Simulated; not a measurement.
# MoSSe/MoSSe (bilayer of trigonal-prismatic sheets): converging the G0W0 gap

Wanted: a G0W0 gap for MoSSe/MoSSe (bilayer of trigonal-prismatic sheets) that is converged in bands and cutoff, or an estimate of the limit.

Main program and level: unnamed code; G0W0 on PBE, plane waves, PAW; PAW set soft_1.

## (1) The structure

The cell holds 6 atoms: 2 Mo, 2 S and 2 Se. Cell: a = 3.217 Å, b = 3.217 Å, c = 41.900 Å, α = 90.0°, β = 90.0°, γ = 120.0°. Regions: layer 1 (MoSSe), 3 atoms (1 Mo, 1 S and 1 Se); layer 2 (MoSSe), 3 atoms (1 Mo, 1 S and 1 Se). Vacuum lies along c.

The structure was relaxed with PBE-D3(BJ). The runs that relaxed it are not among those shown. The Coulomb interaction is cut off across the vacuum.

## (2) 223 empty bands, screening to 41 eV

Now the one-shot GW correction: screening in the RPA, then the self-energy of the levels asked for. This step takes PAW set soft_1 files.

Input file input.yaml:

```yaml
crystal:
  lattice:
    - [3.216814335, 0.0, 0.0]
    - [-1.6084071675, 2.7858429333, 0.0]
    - [0.0, 0.0, 41.9]
  atoms:
    - { symbol: Mo, position: [0.3333333333, 0.6666666667, 0.4295012401] }
    - { symbol: S, position: [0.6666666667, 0.3333333333, 0.4660014567] }
    - { symbol: Se, position: [0.6666666667, 0.3333333333, 0.388706206] }
    - { symbol: Mo, position: [0.6666666667, 0.3333333333, 0.5705244243] }
    - { symbol: S, position: [0.0, 0.0, 0.5339944824] }
    - { symbol: Se, position: [0.0, 0.0, 0.611293794] }
  periodic: [true, true, false]
kpoints:
  mp_grid: { grid: [6, 6, 1] }
hamiltonian:
  xc: pbe
  pseudopotentials: { kind: paw, paw: { folder: soft_1 } }
scf:
  occupations: { method: fixed }
gw:
  n_empty_bands: 223
  ecut_chi: 41
  qp_bands: [v2, c2]
  qp_kpoints: band_edges
  screening: { model: contour_deformation }
```

Command:

```
$ dft run input.yaml --threads 4 --pin off --max-ram 17510MiB --backend cpu --events-out ev --progress --plain --runs-dir out
```

Numbers of over 12 decimals in the logs are rounded to 6 here.

Log:

```text
Engine: dft, x86_64-unknown-linux-gnu
Pseudopotentials: kind: paw
Pseudopotential: Mo, paw, valence charge 14, recommended cutoff 420 eV (normal), soft_1/Mo.paw
Pseudopotential: S, paw, valence charge 6, recommended cutoff 420 eV (normal), soft_1/S.paw
Pseudopotential: Se, paw, valence charge 16, recommended cutoff 420 eV (normal), soft_1/Se.paw
Functional definition: PBE
  parameter kappa = 0.804
  parameter beta = 0.066725
  exchange = pbe_x(kappa = kappa, mu = beta*pi^2/3)
  correlation = pbe_c(beta = beta)
Crystal: 6 atoms, lattice volume = 375.489 Å³
Basis set: ecut = 420 eV, 7461 PW (Γ)
Bands: 44, of which v1, the nominal top of the filled ones, is band 36 counted from 1 (35 counted from 0)
Symmetry: 6 space group operations
Space group: P3m1 (ITA 156), of the structure as read, at distance tolerance 7.2e-5 Å
k-points: 7 of 36 (time reversal used)
Non-local potential: Mo, projectors of the file, l = 0: 3, l = 1: 2, l = 2: 2, l = 3: 1
Non-local potential: S, projectors of the file, l = 0: 2, l = 1: 2, l = 2: 1
Non-local potential: Se, projectors of the file, l = 0: 2, l = 1: 2, l = 2: 3, l = 3: 1
PAW form: soft (Blöchl's): semilocal exchange-correlation on the pseudo side does not see the compensation charge
PAW one-centre angular grid: Mo, 590 points (default); XC on 64 Gauss nodes
PAW one-centre angular grid: S, 110 points (default); XC on 64 Gauss nodes
PAW one-centre angular grid: Se, 590 points (default); XC on 64 Gauss nodes
Initial density: superposition of atomic densities (neutral atoms: chi_scale 0, normalization atom)
Initial wavefunctions: pseudopotential atomic-orbital guess
Functional: x = pbe(κ = 0.804, μ = 0.219515), c = pbe(β = 0.066725)
SCF iter   1: F=—  HF=-22661.407584 eV  |F-HF|=—  |Δ(HF+E_count)|=         —  Δρ=4.31e-2  dr2=1.09e1  ethr=3.10e-3  ⟨swp⟩=7.0  Hψ=1484  notcnv=0  defer=37
preconditioner: auto → Resta (q_TF=auto, 2.072 Å⁻¹)  ε∞=2.7  [insulator: Δε(μ)=1.074 eV  Ē_g=8.710 eV  n_scr=26 (ndim 8)  ℏωp=11.5 eV  f_vac=0.686  ε∞_Penn≈2.7  vacuum switching on, ρ_ref=5.5e-3 e/Å³]
SCF iter   2: F=—  HF=-22660.139929 eV  |F-HF|=—  |Δ(HF+E_count)|=    1.27e0  Δρ=2.70e-2  dr2=8.75e0  ethr=3.10e-3  ⟨swp⟩=4.4  Hψ=848  notcnv=0  defer=36
SCF iter   3: F=—  HF=-22659.071027 eV  |F-HF|=—  |Δ(HF+E_count)|=    1.07e0  Δρ=1.17e-2  dr2=4.56e-1  ethr=3.10e-3  ⟨swp⟩=4.1  Hψ=632  notcnv=0  defer=38
SCF iter   4: F=—  HF=-22658.990733 eV  |F-HF|=—  |Δ(HF+E_count)|=   8.03e-2  Δρ=2.70e-3  dr2=1.10e-1  ethr=6.33e-4  ⟨swp⟩=3.1  Hψ=553  notcnv=0  defer=41
SCF iter   5: F=—  HF=-22658.993027 eV  |F-HF|=—  |Δ(HF+E_count)|=   2.29e-3  Δρ=1.78e-3  dr2=8.40e-2  ethr=1.53e-4  ⟨swp⟩=4.9  Hψ=564  notcnv=0  defer=42
SCF iter   6: F=—  HF=-22658.986832 eV  |F-HF|=—  |Δ(HF+E_count)|=   6.19e-3  Δρ=7.73e-4  dr2=1.09e-2  ethr=1.17e-4  ⟨swp⟩=2.4  Hψ=408  notcnv=0  defer=42
SCF iter   7: F=—  HF=-22658.986050 eV  |F-HF|=—  |Δ(HF+E_count)|=   7.82e-4  Δρ=2.76e-4  dr2=1.56e-3  ethr=1.52e-5  ⟨swp⟩=3.4  Hψ=493  notcnv=0  defer=42
SCF iter   8: F=—  HF=-22658.986150 eV  |F-HF|=—  |Δ(HF+E_count)|=   1.00e-4  Δρ=1.66e-4  dr2=4.43e-4  ethr=2.16e-6  ⟨swp⟩=3.7  Hψ=622  notcnv=0  defer=42
SCF iter   9: F=—  HF=-22658.986134 eV  |F-HF|=—  |Δ(HF+E_count)|=   1.61e-5  Δρ=7.86e-5  dr2=5.14e-5  ethr=6.16e-7  ⟨swp⟩=2.3  Hψ=414  notcnv=0  defer=42
SCF iter  10: F=—  HF=-22658.986144 eV  |F-HF|=—  |Δ(HF+E_count)|=   1.00e-5  Δρ=6.42e-5  dr2=1.26e-4  ethr=7.13e-8  ⟨swp⟩=4.0  Hψ=719  notcnv=0  defer=41
SCF iter  11: F=—  HF=-22658.986139 eV  |F-HF|=—  |Δ(HF+E_count)|=   4.66e-6  Δρ=5.12e-5  dr2=4.62e-5  ethr=7.13e-8  ⟨swp⟩=2.7  Hψ=403  notcnv=0  defer=38
SCF iter  12: F=—  HF=-22658.986133 eV  |F-HF|=—  |Δ(HF+E_count)|=   6.04e-6  Δρ=8.44e-6  dr2=4.43e-7  ethr=6.42e-8  ⟨swp⟩=2.9  Hψ=409  notcnv=0  defer=38
SCF iter  13: F=—  HF=-22658.986133 eV  |F-HF|=—  |Δ(HF+E_count)|=   8.37e-8  Δρ=9.46e-6  dr2=8.20e-7  ethr=1.39e-10  ⟨swp⟩=20.7  Hψ=1984  notcnv=0
SCF iter  14: F=-22658.986133 eV  HF=-22658.986133 eV  |F-HF|=3.97e-8  |Δ(HF+E_count)|=   6.18e-8  Δρ=3.10e-6  dr2=5.35e-8  ethr=1.39e-10  ⟨swp⟩=2.4  Hψ=973  notcnv=0
SCF 1 converged in 14 iterations: F = -22658.986133 eV  dr2 = 5.35e-8
  greatest PAW one-centre occupation: 1.000 electrons in one spin orbital (limit 2), on the Se atom at site 5 (counted from 0), in its partial waves of l = 2
NSCF: frozen V_eff on 7 k-points
G₀W₀ screening: q 1/7
[... further progress lines ...]
SCF converged after 14 iterations
Free energy (F): -22658.986133 eV
Harris-Foulkes:  -22658.986133 eV  (|F-HF|=3.97e-8)
Internal energy: -22658.986133 eV  (E = F + TS)
E sigma→0 (E₀):  -22658.986133 eV
Fermi energy:    -4.486387 eV
--- Per-component energies (eV) ---
  E_band       = -2166.766064
  E_kinetic    = 1279.734813
  E_local      = -335611.573016  (includes V_loc(G=0)·N_el)
  E_nonlocal   = -343.112186
  E_hartree    = 167005.012405
  E_xc         = -702.077446
  E_vxc        = -787.852653  (∫ρ·V_xc dr)
  E_paw        = -11900.408106  (= ΣΔE_a)
  E_vpaw       = -714.003436  (= ΣTr[D̂ρ^β])
  E_aug_tail   = -0.000640  (compensation charges beyond the density's cutoff)
  E_ewald      = 157613.438043
  E_smearing   = -0.000000  (= −TS)
  E_closure    = -0.000000  (closes the sum)
  Σ components = -22658.986133   (vs F -22658.986133, Δ=0.00e0)
--- Band table (eV; the first three rows and the last of 7) ---
  k-point 0: bands = [... 32 lower, -6.3441, -6.3441, -5.6485, -4.4864, -2.4629, -2.4629, -2.2997, -2.2997, ... 4 higher]
  k-point 1: bands = [... 32 lower, -6.4764, -6.3162, -5.7321, -5.2060, -3.1533, -3.0137, -2.6810, -2.6371, ... 4 higher]
  k-point 2: bands = [... 32 lower, -6.3379, -6.2745, -6.2308, -6.0479, -3.2677, -3.1214, -3.0108, -2.9830, ... 4 higher]
  k-point 6: bands = [... 32 lower, -7.4746, -7.2858, -5.2888, -5.1932, -3.6188, -3.5325, -2.5086, -2.4668, ... 4 higher]
--- G₀W₀: contour deformation, 7 samples at zero and on the imaginary axis and 1 off it, 36 q-points, 223 empty bands' worth ---
  eigenvalues of the whole cell's RPA ε∞ on this k-mesh (on a slab, of 1 + 4πα/V) = 1.2530, 5.6627, 5.6627; static W/v taken at q = 0 is 0.335266
  bands read: the sum over 259 bands ends inside a degenerate multiplet in 1 slot, whose members it reads at an even weight; the widest, k=0: bands 259 to 260 (counted from 1) at 1/2 each
  gw.qp_kpoints: band_edges: 6 of 7 stored k-points solved, in 1 pass; an edge of the gap read off the rows below is read off those points alone
    valence top: of the k-points left out ik 3 came nearest to being solved in a further pass, in band 36 (counted from 1, as in the quasiparticle table): it holds the edge there only if its correction is more favourable than any solved in that band by at least 1.306 eV; those differ by 0.165 eV
    conduction bottom: of the k-points left out ik 3 came nearest to being solved in a further pass, in band 37 (counted from 1, as in the quasiparticle table): it holds the edge there only if its correction is more favourable than any solved in that band by at least 0.548 eV; those differ by 0.218 eV
    ik  band        ε_KS         Σx   Σc(E_QP)       V_xc       Z   E_QP_lin       E_QP  E_QP is
     0    35     -5.6485   -18.6642     1.3273   -17.6519  0.7223    -5.3359    -5.3335  root
     0    36     -4.4864   -19.3299     1.1309   -18.6183  0.7360    -4.0696    -4.0670  root
     0    37     -2.4629   -13.8705    -3.6452   -18.4607  0.7294    -1.4868    -1.5180  root
     0    38     -2.4629   -13.8705    -3.6452   -18.4607  0.7294    -1.4868    -1.5180  root
     1    35     -5.7321   -19.1335     1.4422   -18.0425  0.7227    -5.3836    -5.3808  root
     1    36     -5.2060   -19.1064     1.4460   -18.0159  0.7326    -4.8528    -4.8505  root
     1    37     -3.1533   -13.3456    -3.4299   -17.6004  0.7362    -2.3048    -2.3283  root
     1    38     -3.0137   -13.5353    -3.5003   -17.9091  0.7371    -2.1145    -2.1402  root
     2    35     -6.2308   -19.2884     2.1163   -17.3870  0.7305    -6.0171    -6.0160  root
     2    36     -6.0479   -18.7934     1.7434   -17.3211  0.7230    -5.7786    -5.7768  root
     2    37     -3.2677   -14.1405    -3.6965   -18.7327  0.7279    -2.3449    -2.3720  root
     2    38     -3.1214   -15.3427    -3.6633   -20.0058  0.7229    -2.0860    -2.1216  root
     4    35     -5.9056   -19.3810     1.7455   -17.9557  0.7249    -5.5877    -5.5854  root
     4    36     -5.8029   -19.4043     1.7667   -17.9550  0.7251    -5.4878    -5.4856  root
     4    37     -3.6537   -13.4757    -3.2956   -17.5775  0.7386    -2.8265    -2.8474  root
     4    38     -3.3935   -13.8243    -3.4305   -18.1330  0.7362    -2.4916    -2.5153  root
     5    35     -5.6919   -18.9875     1.3437   -17.9884  0.7284    -5.3497    -5.3472  root
     5    36     -5.5750   -19.0753     1.3475   -18.0824  0.7289    -5.2228    -5.2204  root
     5    37     -3.2680   -15.0536    -3.5750   -19.5718  0.7251    -2.2946    -2.3248  root
     5    38     -3.0877   -15.3160    -3.6502   -19.9423  0.7219    -2.0765    -2.1115  root
     6    35     -5.2888   -19.1005     0.8705   -18.6618  0.7290    -4.8603    -4.8571  root
     6    36     -5.1932   -19.1241     0.8671   -18.6933  0.7294    -4.7601    -4.7569  root
     6    37     -3.6188   -16.0216    -3.4083   -20.4543  0.7252    -2.5635    -2.5945  root
     6    38     -3.5325   -16.0296    -3.4030   -20.4578  0.7251    -2.4761    -2.5073  root
```

It took 1.9 min on 4 threads of Intel Xeon Platinum 8375C at 2.90GHz (Ice Lake), shared host; peak memory 2.6 GiB; 6.5 min of CPU time.

The column dr2 measures how far the density is from self-consistency, as an energy; F and HF (Harris–Foulkes) agree once it is small.

Numbers from this step:

* bands summed: 259
* plane waves in the screening matrix: 229
* q-points in the mesh: 36
* G0W0 gap on the mesh: 1.220 eV
* k of the valence top: 0, 0, 0
* k of the conduction bottom: 0.1667, 0.1667, 0
* starting gap on the mesh: 0.8327 eV
* Z at the valence top: 0.7360
* Z at the conduction bottom: 0.7386
* least direct G0W0 gap on the computed points: 2.162 eV

The gap on the mesh goes from 0.83 eV to 1.22 eV, a correction of +0.39 eV. Between the two edge states, bare exchange in place of the xc potential would open the gap by 4.81 eV, and correlation takes back 4.43 eV.

## (3) 553 empty bands, screening to 75 eV

Another rung: the empty bands reach about as high as the screening cutoff, so the two stay in balance.

input.yaml, as its differences from that of step 2:

```diff
@@ -20,5 +20,6 @@
   occupations: { method: fixed }
+  convergence: { dr2_threshold: 1.0e-10 }
 gw:
-  n_empty_bands: 223
-  ecut_chi: 41
+  n_empty_bands: 553
+  ecut_chi: 75.0
   qp_bands: [v2, c2]
```

Log:

```text
[...]
Crystal: 6 atoms, lattice volume = 375.489 Å³
Basis set: ecut = 420 eV, 7461 PW (Γ)
Bands: 44, of which v1, the nominal top of the filled ones, is band 36 counted from 1 (35 counted from 0)
[... 1 set-up line as in the run before ...]
[...]
k-points: 7 of 36 (time reversal used)
[...]
SCF iter   1: F=—  HF=-22661.407584 eV  |F-HF|=—  |Δ(HF+E_count)|=         —  Δρ=4.31e-2  dr2=1.09e1  ethr=3.10e-3  ⟨swp⟩=7.0  Hψ=1484  notcnv=0  defer=37
[...]
SCF iter  18: F=-22658.986133 eV  HF=-22658.986133 eV  |F-HF|=2.91e-11  |Δ(HF+E_count)|=  5.82e-11  Δρ=6.17e-8  dr2=3.43e-11  ethr=1.00e-12  ⟨swp⟩=2.6  Hψ=949  notcnv=0
SCF 1 converged in 18 iterations: F = -22658.986133 eV  dr2 = 3.43e-11
[...]
NSCF: frozen V_eff on 7 k-points
G₀W₀ screening: q 1/7
[... further progress lines ...]
SCF converged after 18 iterations
Free energy (F): -22658.986133 eV
[...]
Internal energy: -22658.986133 eV  (E = F + TS)
E sigma→0 (E₀):  -22658.986133 eV
Fermi energy:    -4.486327 eV
[...]
--- Band table (eV; the first three rows and the last of 7) ---
  k-point 0: bands = [... 32 lower, -6.3440, -6.3440, -5.6485, -4.4863, -2.4629, -2.4629, -2.2996, -2.2996, ... 4 higher]
  k-point 1: bands = [... 32 lower, -6.4763, -6.3161, -5.7320, -5.2059, -3.1532, -3.0136, -2.6809, -2.6370, ... 4 higher]
  k-point 2: bands = [... 32 lower, -6.3378, -6.2744, -6.2307, -6.0478, -3.2676, -3.1213, -3.0107, -2.9829, ... 4 higher]
  k-point 6: bands = [... 32 lower, -7.4745, -7.2857, -5.2887, -5.1931, -3.6187, -3.5324, -2.5085, -2.4667, ... 4 higher]
[...]
0    35     -5.6485   -18.6642     1.0346   -17.6519  0.7157    -5.6261    -5.6261  root
     0    36     -4.4863   -19.3299     0.7745   -18.6183  0.7276    -4.4234    -4.4233  root
     0    37     -2.4629   -13.8705    -3.9789   -18.4607  0.7213    -1.8401    -1.8516  root
     0    38     -2.4629   -13.8705    -3.9789   -18.4607  0.7213    -1.8401    -1.8516  root
     1    35     -5.7320   -19.1335     1.1384   -18.0425  0.7156    -5.6847    -5.6846  root
     1    36     -5.2059   -19.1064     1.1169   -18.0159  0.7247    -5.1796    -5.1796  root
     1    37     -3.1532   -13.3456    -3.7328   -17.6004  0.7294    -2.6232    -2.6312  root
     1    38     -3.0136   -13.5353    -3.8079   -17.9091  0.7305    -2.4379    -2.4479  root
[...]
6    35     -5.2887   -19.1005     0.5482   -18.6618  0.7224    -5.1795    -5.1792  root
     6    36     -5.1931   -19.1241     0.5439   -18.6933  0.7225    -5.0802    -5.0800  root
     6    37     -3.6187   -16.0216    -3.7545   -20.4543  0.7172    -2.9275    -2.9406  root
     6    38     -3.5324   -16.0296    -3.7498   -20.4578  0.7171    -2.8409    -2.8540  root
```

Elapsed: 9.6 min, on 4 threads; peak memory 6.9 GiB.

This step gave:

* bands summed: 589
* plane waves in the screening matrix: 539
* q-points in the mesh: 36
* G0W0 gap on the mesh: 1.286 eV
* k of the valence top: 0, 0, 0
* k of the conduction bottom: 0.1667, 0.1667, 0
* starting gap on the mesh: 0.8328 eV
* Z at the valence top: 0.7276
* Z at the conduction bottom: 0.7320
* least direct G0W0 gap on the computed points: 2.139 eV

Against the run with 6×6×1 mesh, 223 empty bands, screening to 41 eV, PAW set soft_1 files, the gap moves by +0.07 eV.

## (4) Convergence and cost

Times are wall times on 4 threads of Intel Xeon Platinum 8375C at 2.90GHz (Ice Lake), shared host, good to a factor of about two.

```csv
mesh,files,frequency,bands summed,cutoff (eV),start (eV),G0W0 (eV),time,host memory (GiB)
6×6×1,PAW set soft_1,contour deformation,259,41,0.833,1.220,1.9 min,2.6
6×6×1,PAW set soft_1,contour deformation,589,75,0.833,1.286,9.6 min,6.9
```

How the two edges are built up, in eV (the quasiparticle level is the starting level plus Σx plus Σc less Vxc):

```csv
run,edge,start,Σx,Σc,Vxc,Z,QP
259 bands,valence top,-4.49,-19.33,1.13,-18.62,0.74,-4.07
259 bands,conduction bottom,-3.65,-13.48,-3.30,-17.58,0.74,-2.85
589 bands,valence top,-4.49,-19.33,0.77,-18.62,0.73,-4.42
589 bands,conduction bottom,-3.65,-13.48,-3.59,-17.58,0.73,-3.14
```

## (5) Outcome

| Quantity | Value |
| --- | --- |
| 259 bands, 41 eV | 1.220 eV |
| 589 bands, 75 eV | 1.286 eV |
| estimated limit in bands and cutoff | 1.34 eV |
| mesh and start | 6×6×1, PBE |

**Reading.** A line in one over the bands through the two rungs gives 1.34 eV, +0.05 eV from the top rung; with two points alone it is an unchecked estimate. The rungs stand 0.12 eV (259 bands) and 0.05 eV (589 bands) from it. From 259 to 589 bands the gap moves by +0.07 eV while the time grows 5.0-fold. Σc changes by −0.36 eV at the valence top and −0.29 eV at the conduction bottom, so the levels themselves move more than the gap between them. The mesh in the plane is coarse for a sheet; gap and any exciton binding can still move on denser ones. The many-body steps are scalar-relativistic: spin-orbit coupling is not in them.

[Paths, hosts, dates, memory and timing lines, banners, echoed tables and standing remarks are left out of the program output.]

[Logs are printed without paths, hosts, clocks, repeated set-up lines and the standing remarks that a program may print on its own settings, such as how far it seeks lower states.]

[Runs of the session that timed out or met a known fault of the program may be left out.]

[Cells called generated may have been cut or substituted from an entry of the Crystallography Open Database or the Materials Project.]

[Hosts, paths, dates, database ids (printed as entryN), source tags and the programs' standing remarks are cut or masked in the printed files.]
